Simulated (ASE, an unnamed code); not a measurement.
# What a run on twisted 2H-WTe2 alternating trilayer, 46.83° (171 atoms) costs, part 2 of 2

How does the wall time for twisted 2H-WTe2 alternating trilayer, 46.83° (171 atoms) fall as threads are added?

unnamed code; Kohn-Sham DFT, PBE+D3(BJ), PAW (set soft_2), plane waves.

The cell: 57 W and 114 Te. Beside vacuum, support functions can miss their usual error bounds without a warning. Only the Γ point is sampled, in a cell whose shortest periodic width is 13 Å. No spin–orbit coupling is included.

So far. Step 5 (Plane waves, 8 threads): On 8 threads the run takes 5.45 times as long as on 56, with the same forces.

**6. Support functions, all threads**

The same test is made in the other basis, again starting from the most threads.

This step: Kohn-Sham DFT, PBE+D3(BJ), PAW (set soft_2), localised support functions (medium) (unnamed code).

Contents of input.yaml:

```yaml
crystal:
  lattice:
    - [15.3433, 0.0, 0.0]
    - [-7.67165, 13.28769, 0.0]
    - [0.0, 0.0, 32.0]
  atoms:
    [... the 171 atom lines of step 2 ...]
kpoints:
  mp_grid: { grid: [1, 1, 1] }
hamiltonian:
  xc: pbe
  dispersion: d3bj
scf:
  occupations: { method: gaussian, width: 0.025 }
  eigensolver: { kind: { support_functions: { accuracy: medium } } }
  mixing: { beta: 0.2 }
  max_iter: 150
output:
  forces: true
```

The run is started by

```
$ dft run input.yaml --threads 56 --pin off --max-ram 81920MiB --backend cpu --events-out ev --progress --plain --runs-dir out
```

Numbers of over 12 decimals in the logs are rounded to 6 here.

Log:

```text
Warning: scf.eigensolver.kind.support_functions: disabling space-group detection — the functions' gradient is summed over unrotated k-points, so no spatial operation reduces the k-mesh or symmetrises the density; time reversal is kept, so that k and −k are solved as one point where they differ and the mesh holds both, and exact exchange and, on two spinor components, a DFT+U term hold to it where the run has them: [...]
settings of this run that can trade accuracy for cost: scf.eigensolver.kind.support_functions [...]
[...]
Crystal: 171 atoms, lattice volume = 6524.064 Å³
Basis set: ecut = 420 eV, 127691 PW (Γ), exchange–correlation on 216×216×432 points (8 copies of the dense FFT grid, shifted against one another)
Bands: 1574, of which v1, the nominal top of the filled ones, is band 1311 counted from 1 (1310 counted from 0)
Symmetry: 1 space group operations
k-points: 1
[...]
Eigensolver: Support functions (medium, 72×72×144 points, laid for a spacing of at most 0.228497 Å, radius 4.401372 Å, 100 sites without an atom, 1 species' potentials softened for the grid, 0 wholly corrected for its errors in the mean over positions, 2 with the egg-box correction, energy correction by stochastic trace)
[...]
SCF iter   1: F=—  HF=-1387674.269874 eV  |F-HF|=—  |Δ(HF+E_count)|=         —  Δρ=2.14e-2  dr2=9.20e1  ethr=1.00e-1
[...]
SCF iter  20: F=-1387738.363435 eV  HF=-1387738.363435 eV  |F-HF|=5.19e-7  |Δ(HF+E_count)|=   1.06e-6  Δρ=3.89e-6  dr2=1.09e-6  ethr=1.63e-10
SCF 1 converged in 20 iterations: F = -1387738.494139 eV  dr2 = 1.09e-6
[...]
SCF converged after 20 iterations
Stability not checked: this state was not tested for a lower state beside it, because the mixer in use, unlike msr1, does not test its closes by its own steps (another_mixer; see scf.mixing.algorithm and scf.lower_state_search)
Free energy (F): -1387738.494139 eV
[...]
Internal energy: -1387738.494139 eV  (E = F + TS)
E sigma→0 (E₀):  -1387738.494139 eV
Fermi energy:    7.485994 eV
[...]
--- Forces (eV/Å), atoms counted from 1 ---
  atom   1  W     -0.64836158    -0.15451532    -0.26760818
  atom   2  Te     0.23823386     0.03085352     0.23600286
  atom   3  Te     0.04294513     0.09401681     0.01356138
  atom   4  W      0.03111284     0.32488797    -0.51648497
  atom   5  Te     0.27076176    -0.08060491     0.40948439
  atom   6  Te    -0.05679296    -0.01790622    -0.25753631
  atom   7  W      0.25531191     0.63335152     0.11662387
  atom   8  Te    -0.10930467     0.00982024     0.26564501
  atom   9  Te     0.10748955    -0.07688370    -0.29722864
  atom  10  W      0.18679571     0.20462132     0.18054273
  atom  11  Te    -0.30754874    -0.29457646     0.03301111
  atom  12  Te    -0.27809145    -0.20141279     0.06001870
  atom  13  W     -0.25110058    -0.08306114    -0.02973458
  atom  14  Te     0.04379108    -0.24697447    -0.01101813
[...]
atom 170  Te     0.07342514    -0.02982916    -0.03356588
  atom 171  Te    -0.00839902    -0.13165309    -0.19586522
  max |Σ_I F_I| component: 1.03e-2 eV/Å
--- Band table (eV) ---
[...]
guard bands above this table: 228 of the run's 1574 bands (output.publish_guard_bands: true publishes all)
[...]
```

It took 3.2 min on 56 threads of Arm Neoverse N1, host not shared; peak memory 11 GiB.

The program notes that the band table was not solved further than the SCF left it and it switched symmetry off.

The run gave:

```
free energy                                      : -1387738.4941 eV
free energy per atom                             : -8115.4298 eV/atom
SCF cycles                                       : 20
r.m.s. force component                           : 0.1811 eV/Å
longest force                                    : 0.7779 eV/Å
Fermi energy                                     : 7.486 eV
gap (highest filled to lowest empty level) : 1.398 eV
```

The r.m.s. force component of 0.18 eV/Å sets the scale for the differences below.

**7. Support functions, 32 threads**

The same input is run on another number of threads.

input.yaml is that of step 6.

The run is started by

```
$ dft run input.yaml --threads 32 --pin off --max-ram 81920MiB --backend cpu --events-out ev --progress --plain --runs-dir out
```

Log:

```text
[...]
Crystal: 171 atoms, lattice volume = 6524.064 Å³
Basis set: ecut = 420 eV, 127691 PW (Γ), exchange–correlation on 216×216×432 points (8 copies of the dense FFT grid, shifted against one another)
Bands: 1574, of which v1, the nominal top of the filled ones, is band 1311 counted from 1 (1310 counted from 0)
Symmetry: 1 space group operations
k-points: 1
[...]
SCF iter   1: F=—  HF=-1387674.269874 eV  |F-HF|=—  |Δ(HF+E_count)|=         —  Δρ=2.14e-2  dr2=9.20e1  ethr=1.00e-1
[...]
SCF iter  19: F=—  HF=-1387738.363434 eV  |F-HF|=—  |Δ(HF+E_count)|=   4.51e-3  Δρ=7.58e-6  dr2=4.28e-6  ethr=2.24e-10  κ⁻¹=1.2e-5(r=7)
SCF iter  20: F=-1387738.363435 eV  HF=-1387738.363435 eV  |F-HF|=5.19e-7  |Δ(HF+E_count)|=   1.06e-6  Δρ=3.89e-6  dr2=1.09e-6  ethr=1.63e-10
SCF 1 converged in 20 iterations: F = -1387738.494139 eV  dr2 = 1.09e-6
[...]
SCF converged after 20 iterations
[...]
Free energy (F): -1387738.494139 eV
[...]
Internal energy: -1387738.494139 eV  (E = F + TS)
E sigma→0 (E₀):  -1387738.494139 eV
Fermi energy:    7.485994 eV
[...]
Σ components = -1387738.494139   (vs F -1387738.494139, Δ=0.00e0)
--- Forces (eV/Å), atoms counted from 1 ---
  atom   1  W     -0.64836158    -0.15451532    -0.26760818
  atom   2  Te     0.23823386     0.03085352     0.23600286
  atom   3  Te     0.04294513     0.09401681     0.01356138
  atom   4  W      0.03111284     0.32488797    -0.51648497
[...]
atom 171  Te    -0.00839902    -0.13165309    -0.19586522
  max |Σ_I F_I| component: 1.03e-2 eV/Å
--- Band table (eV) ---
[...]
```

Wall time 4.3 min (32 threads); peak memory 11 GiB.

On 32 threads the run takes 1.37 times as long as on 56, with the same forces.

**8. Support functions, 16 threads**

The same input is run on another number of threads.

input.yaml is that of step 7.

The run is started by

```
$ dft run input.yaml --threads 16 --pin off --max-ram 81920MiB --backend cpu --events-out ev --progress --plain --runs-dir out
```

Elapsed: 7.2 min, on 16 threads; peak memory 10 GiB; 1.7 h of CPU time.

It converged in 20 SCF cycles; the log is left out.

On 16 threads the run takes 2.28 times as long as on 56, with the same forces.

**9. Support functions, 8 threads**

The same input is run on another number of threads.

input.yaml is that of step 8.

The run is started by

```
$ dft run input.yaml --threads 8 --pin off --max-ram 81920MiB --backend cpu --events-out ev --progress --plain --runs-dir out
```

Log:

```text
[...]
Crystal: 171 atoms, lattice volume = 6524.064 Å³
Basis set: ecut = 420 eV, 127691 PW (Γ), exchange–correlation on 216×216×432 points (8 copies of the dense FFT grid, shifted against one another)
Bands: 1574, of which v1, the nominal top of the filled ones, is band 1311 counted from 1 (1310 counted from 0)
Symmetry: 1 space group operations
k-points: 1
[...]
SCF iter   1: F=—  HF=-1387674.269874 eV  |F-HF|=—  |Δ(HF+E_count)|=         —  Δρ=2.14e-2  dr2=9.20e1  ethr=1.00e-1
[...]
SCF iter  19: F=—  HF=-1387738.363434 eV  |F-HF|=—  |Δ(HF+E_count)|=   4.51e-3  Δρ=7.58e-6  dr2=4.28e-6  ethr=2.24e-10  κ⁻¹=1.2e-5(r=7)
SCF iter  20: F=-1387738.363435 eV  HF=-1387738.363435 eV  |F-HF|=5.20e-7  |Δ(HF+E_count)|=   1.06e-6  Δρ=3.89e-6  dr2=1.09e-6  ethr=1.63e-10
SCF 1 converged in 20 iterations: F = -1387738.494139 eV  dr2 = 1.09e-6
[...]
SCF converged after 20 iterations
[...]
Free energy (F): -1387738.494139 eV
[...]
Internal energy: -1387738.494139 eV  (E = F + TS)
E sigma→0 (E₀):  -1387738.494139 eV
Fermi energy:    7.485994 eV
[...]
Σ components = -1387738.494139   (vs F -1387738.494139, Δ=0.00e0)
--- Forces (eV/Å), atoms counted from 1 ---
  atom   1  W     -0.64836158    -0.15451532    -0.26760818
  atom   2  Te     0.23823386     0.03085352     0.23600286
  atom   3  Te     0.04294513     0.09401681     0.01356138
  atom   4  W      0.03111284     0.32488797    -0.51648497
[...]
atom 171  Te    -0.00839902    -0.13165309    -0.19586522
  max |Σ_I F_I| component: 1.03e-2 eV/Å
--- Band table (eV) ---
[...]
```

Run time: 13 min. Hardware: 8 threads; peak memory 9.9 GiB.

On 8 threads the run takes 4.16 times as long as on 56, with the same forces.

**10. Speed-up, plane waves**

On Arm Neoverse N1, host not shared:

```tsv
threads	wall time (s)	speed-up over 8 threads	efficiency (%)	CPU time (s)	memory (GiB)
8	444	1	100	3510	17
16	230	1.93	97	3592	17
32	124	3.57	89	3815	18
56	81.4	5.45	78	4199	18
```

**11. Speed-up, support functions**

On Arm Neoverse N1, host not shared:

```tsv
threads	wall time (s)	speed-up over 8 threads	efficiency (%)	CPU time (s)	memory (GiB)
8	787	1	100	6085	9.9
16	431	1.83	91	6205	10
32	259	3.03	76	6488	11
56	189	4.16	59	7247	11
```

**12. Outcome**

| Item | Value |
| --- | --- |
| free energy per atom | -8115.4288 eV/atom |
| r.m.s. force component | 0.1814 eV/Å |
| wall time of the 8 DFT runs | 42 min |

With plane waves, 56 threads run 5.5 times as fast as 8, an efficiency of 78 %; a fit to Amdahl's form leaves about 19 s that more threads don't shorten. The forces don't change with the thread count. With support functions, 56 threads run 4.2 times as fast as 8, an efficiency of 59 %; a fit to Amdahl's form leaves about 86 s that more threads don't shorten. The forces don't change with the thread count.

**Limits.** The geometry was built by rule, was displaced at random and isn't relaxed at this level: its force components are 0.18 eV/Å r.m.s.

[Logs are printed without paths, hosts, clocks, repeated set-up lines and the standing remarks that a program may print on its own settings, such as how far it seeks lower states.]

[Hosts, paths, dates, database ids (printed as entryN), source tags and the programs' standing remarks are cut or masked in the printed files.]
